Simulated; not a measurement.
# TeAs2S2 (tetradymite) (R-3m): the gap up the ladder of methods, part 2 of 2

Wanted: a ladder of band gaps for TeAs2S2 (tetradymite) (R-3m), from density functionals to G0W0.

Density functionals, hybrids and G0W0, plane waves, PAW. Known limits of the many-body steps: finite bands, screening cutoff and k mesh; no spin-orbit coupling in G0W0; large ε∞ on the G0W0 mesh.

So far. Step 4 (HSE06 on the 4×4×4 mesh): Over mesh and listed points the gap is 0.949 eV, from k = (0.532, 0.468, 0.500) to k = (0.375, -0.500, -0.500). The least direct gap found is 0.963 eV, at k = (0.375, -0.500, -0.500). On the 4×4×4 mesh alone the same run gives 1.256 eV, so that mesh misses an edge of HSE06: 1.256 − 0.949 = +0.307 eV. HSE06 against PBE: 0.949 − 0.535 = +0.414 eV. The runs also differ in mesh (8×8×8 and 4×4×4), so how much of this comes from the functional alone is not known.

The structure was built from a prototype and need not be the compound's stable phase.

In doubt: masses and optical values from hybrid runs of this build are listed as unsure, which bears on the screening that GW takes from such a start; the program warns that the response may not be converged on this k-mesh (in some of the runs), which bears on dielectric and field responses.

### Step 6. G0W0@HSE06, 6×6×6 mesh, 709 empty bands, screening to 200 eV

This step: G0W0 on HSE06, plane waves, PAW.

File input.yaml:

```yaml
crystal:
  lattice:
    - [1.8797108042, 1.0852515388, 9.0251901195]
    - [-1.8797108042, 1.0852515388, 9.0251901195]
    - [0.0, -2.1705030777, 9.0251901195]
  atoms:
    - { symbol: As, position: [0.4058369195, 0.4058369195, 0.4058369195] }
    - { symbol: As, position: [0.5941630805, 0.5941630805, 0.5941630805] }
    - { symbol: S, position: [0.2131932066, 0.2131932066, 0.2131932066] }
    - { symbol: S, position: [0.7868067934, 0.7868067934, 0.7868067934] }
    - { symbol: Te, position: [0.0, 0.0, 0.0] }
kpoints:
  mp_grid: { grid: [6, 6, 6] }
hamiltonian:
  xc: hse06
scf:
  occupations: { method: fixed }
gw:
  n_empty_bands: 709
  ecut_chi: 200.0
  qp_bands: [v2, c2]
  qp_kpoints: band_edges
  screening: { model: contour_deformation }
```

On the command line:

```
dft run input.yaml --threads 3 --pin off --max-ram 64512MiB --backend cuda --events-out ev --progress --plain --runs-dir out --devices 1 --max-vram 24GiB  # rebuilt from the run's record
```

Numbers of over 12 decimals in the logs are rounded to 6 here.

Output:

```text
GPUs: using 1 of 1 available (devices: 1).
[...]
GPU FFT provider: cuFFT
GPU libraries: cuBLAS 13.8.2, cuFFT 12.4.0, cuSOLVER 12.3.4
Crystal: 5 atoms, lattice volume = 110.466 Å³
Basis set: ecut = 420 eV, 2167 PW (Γ)
Bands: 35, of which v1, the nominal top of the filled ones, is band 29 counted from 1 (28 counted from 0)
Symmetry: 12 space group operations
[...]
k-points: 32 of 216
[...]
1    30     10.3281   -11.0394    -3.5162   -14.3292  0.7625    10.1025    10.1018  root
     1    31     10.7987   -11.1621    -3.4701   -14.4116  0.7582    10.5788    10.5781  root
[...]
31    28      8.3681   -15.3700     0.5790   -14.6073  0.7697     8.1839     8.1843  root
    31    29      8.5308   -17.4245     0.9702   -16.3650  0.7452     8.4415     8.4416  root
    31    30     10.1325   -10.5210    -3.8008   -14.0620  0.7769     9.8735     9.8726  root
    31    31     10.3080   -10.9836    -3.2975   -14.0789  0.7643    10.1064    10.1059  root
[key lines of the parts left out:]
Free energy (F): -18503.205850 eV
Fermi energy:    8.698669 eV
```

It took 7.5 min on 1 × NVIDIA H100 80GB HBM3 (shared by 3 runs) with 3 threads of AMD EPYC 7R13 (Zen 3), shared host; peak memory 5.6 GiB.

This step gave:

- bands summed: 738
- RPA ε∞ on this mesh (eigenvalues): 14.42, 29.80, 29.80
- plane waves in the screening matrix: 747
- G0W0 gap over the corrected points: 1.127 eV
- k of the valence top: 0.3333, -0.5, -0.5
- k of the conduction bottom: 0.3333, -0.5, -0.5
- starting gap on the mesh: 1.225 eV
- Z at the valence top: 0.7580
- Z at the conduction bottom: 0.7736
- least direct G0W0 gap over the corrected points: 1.127 eV

Over 22 of 32 irreducible mesh points the G0W0 gap is 1.127 eV, direct, at k = (0.333, -0.500, -0.500). The HSE06 gap of this run on the mesh is 1.225 eV. The two states that bound the G0W0 gap lie that far apart at the start, so the correction of the gap is 1.127 − 1.225 = −0.098 eV. G0W0@HSE06 against G0W0@PBE with 738 bands: 1.127 − 0.992 = +0.135 eV. Mesh, set of files and cutoffs are the same, but the conduction bottom lies at another k point, so this need not be the shift of one pair of states.

### Step 7. The ladder

Each gap is the least one over the points named; times are wall times on shared hosts, not benchmarks. A G0W0 time includes the run's own self-consistent start. Runs with listed points see these and the mesh alone, so an edge that moves elsewhere is missed. Rows marked * are further runs, not shown as steps, whose inputs differ from the G0W0 step on the same start in the columns given; solver thresholds can differ too.

| level | mesh | files, cutoff | bands summed, screening | points | gap (eV) | valence top | conduction bottom | least direct gap (eV) | time |
| --- | --- | --- | --- | --- | --- | --- | --- | --- | --- |
| PBE | 8×8×8 | soft_2 PAW, 420 eV | - | mesh and path | 0.535 | (0.532, 0.468, 0.500) | (0.375, -0.500, -0.500) | 0.585 | 3.9 s |
| PBE+SOC | 8×8×8 | soft_2 PAW, 420 eV | - | mesh and listed points | 0.496 | (0.532, 0.468, 0.500) | (0.375, -0.500, -0.500) | 0.539 | 13 s |
| HSE06 | 4×4×4 | soft_2 PAW, 420 eV | - | mesh and listed points | 0.949 | (0.532, 0.468, 0.500) | (0.375, -0.500, -0.500) | 0.963 | 30 s |
| G0W0@PBE* | 6×6×6 | soft_2 PAW, 420 eV | 145, 60 eV | 24 of 32 irreducible mesh points | 0.893 | (0.333, 0.333, -0.500) | (0.000, 0.000, -0.500) | 0.976 | 59 s |
| G0W0@PBE* | 6×6×6 | soft_2 PAW, 420 eV | 358, 120 eV | 24 of 32 irreducible mesh points | 0.956 | (0.333, 0.333, -0.500) | (0.000, 0.000, -0.500) | 0.983 | 2.6 min |
| G0W0@PBE | 6×6×6 | soft_2 PAW, 420 eV | 738, 200 eV | 24 of 32 irreducible mesh points | 0.992 | (0.333, -0.500, -0.500) | (0.000, 0.000, -0.500) | 0.999 | 5.4 min |
| G0W0@PBE* | 4×4×4 | soft_2 PAW, 420 eV | 358, 120 eV | 10 of 13 irreducible mesh points | 0.986 | (0.250, 0.250, -0.500) | (0.000, 0.000, -0.500) | 1.113 | 19 s |
| G0W0@HSE06 | 6×6×6 | soft_2 PAW, 420 eV | 738, 200 eV | 22 of 32 irreducible mesh points | 1.127 | (0.333, -0.500, -0.500) | (0.333, -0.500, -0.500) | 1.127 | 7.5 min |

### Step 8. What came out

| Item | Value |
| --- | --- |
| PBE, over mesh and path | 0.535 eV |
| PBE+SOC, over mesh and listed points | 0.496 eV |
| HSE06, over mesh and listed points | 0.949 eV |
| G0W0@PBE (738 bands, 6×6×6), over 24 of 32 irreducible mesh points | 0.992 eV |
| G0W0@HSE06, over 22 of 32 irreducible mesh points | 1.127 eV |
| known limits | finite bands, screening cutoff and k mesh; no spin-orbit coupling in G0W0; large ε∞ on the G0W0 mesh |

In words: The rows run from 0.496 eV (PBE+SOC) to 1.127 eV (G0W0@HSE06). They differ in mesh, bands and screening cutoff of G0W0 and the points over which the gap was sought as well as in level, so only pairs that share these are like for like. PBE+SOC against PBE: 0.496 − 0.535 = −0.039 eV, with the same mesh, set of files (read in its fully relativistic form for the spin-orbit run) and cutoff, and both edges at the same k points. The spin-orbit run sees mesh and listed points alone, so its gap is an upper bound: the coupling can move an edge off these points, and the change over the zone, its sign included where it is small, is not known. G0W0@PBE (738 bands, 6×6×6) moves the gap of its own start on the mesh by 0.992 − 0.818 = +0.174 eV, between the same two levels. Over mesh and path, PBE puts the valence top at k = (0.532, 0.468, 0.500) and conduction bottom at k = (0.375, -0.500, -0.500), where no G0W0 correction was computed. The G0W0 gap over the whole zone is therefore not known from this run; at its settings it can only be equal to or under the 0.992 eV found, and no correction is carried over from another point. For the start itself the gap is 0.535 eV over mesh and path and 0.818 eV on the mesh of the G0W0 run, in runs that differ in mesh (8×8×8 and 6×6×6). G0W0@HSE06 moves the gap of its own start on the mesh by 1.127 − 1.225 = −0.098 eV, between the same two levels. Over mesh and listed points, HSE06 puts the valence top at k = (0.532, 0.468, 0.500) and conduction bottom at k = (0.375, -0.500, -0.500), where no G0W0 correction was computed. The G0W0 gap over the whole zone is therefore not known from this run; at its settings it can only be equal to or under the 1.127 eV found, and no correction is carried over from another point. For the start itself the gap is 0.949 eV over mesh and listed points and 1.225 eV on the mesh of the G0W0 run, in runs that differ in mesh (4×4×4 and 6×6×6). What spin-orbit coupling does to the G0W0 levels was not computed, so no sum with the G0W0 gap is formed. For G0W0@PBE: from 145 bands and 60 eV to 738 bands and 200 eV the gap moves by 0.992 − 0.893 = +0.099 eV (rung by rung 0.893, 0.956, 0.992 eV); bands and screening cutoff rise together, so their parts are not told apart. The states that bound the gap change along the series, so no limit is drawn and it is not known. The other G0W0 rows are shown at one basis each (738 bands), so their distance from the limit is not known here. With the 4×4×4 mesh in place of the 6×6×6 mesh and all else as in the G0W0@PBE row with 358 bands, the gap differs by 0.986 − 0.956 = +0.030 eV, and that of the start by 0.824 − 0.818 = +0.006 eV; an edge lies at another k point, so this need not be the shift of one pair of states. The G0W0 runs are scalar-relativistic. The largest eigenvalue of the RPA ε∞ is large: 46 in G0W0@PBE (6×6×6, 738 bands), 30 in G0W0@HSE06 (6×6×6, 738 bands), 47 in G0W0@PBE (6×6×6, 145 bands), 46 in G0W0@PBE (6×6×6, 358 bands) and 43 in G0W0@PBE (4×4×4, 358 bands). A perturbation-theory run of this series on PBE, not shown as a step (6×6×6 (response on 1728 points) mesh, soft_2 PAW), gives 21.8 and 42.9 (stated error 2.5). G0W0 is shown with one set of atomic data (soft_2 PAW), so the error from the files is not known here. Failed or unusable runs of this series, left out of the table: G0W0@PBE (6×6×6 mesh, hard PAW files, 640 eV, 1051 empty bands) reached its time limit after 3.1 min.

[Paths, hosts, dates, memory and timing lines, banners, echoed tables and standing remarks are left out of the program output.]

[Logs are printed without paths, hosts, clocks, repeated set-up lines and the standing remarks that a program may print on its own settings, such as how far it seeks lower states.]

[Runs of the session that timed out or met a known fault of the program may be left out.]

[Cells called generated may have been cut or substituted from an entry of the Crystallography Open Database or the Materials Project.]

[Hosts, paths, dates, database ids (printed as entryN), source tags and the programs' standing remarks are cut or masked in the printed files.]

[Where an RPA ε∞ is given, it is that of the G0W0 mesh and is not shown converged in it. Names of k-points follow the symmetry that the program found, which can be lower than the space group named. Band edges on a path are those of the sampled points; other points can move an edge, and change direct to indirect where valleys lie close.]

[Hybrid gaps are those of their k-mesh and are not shown converged in it.]
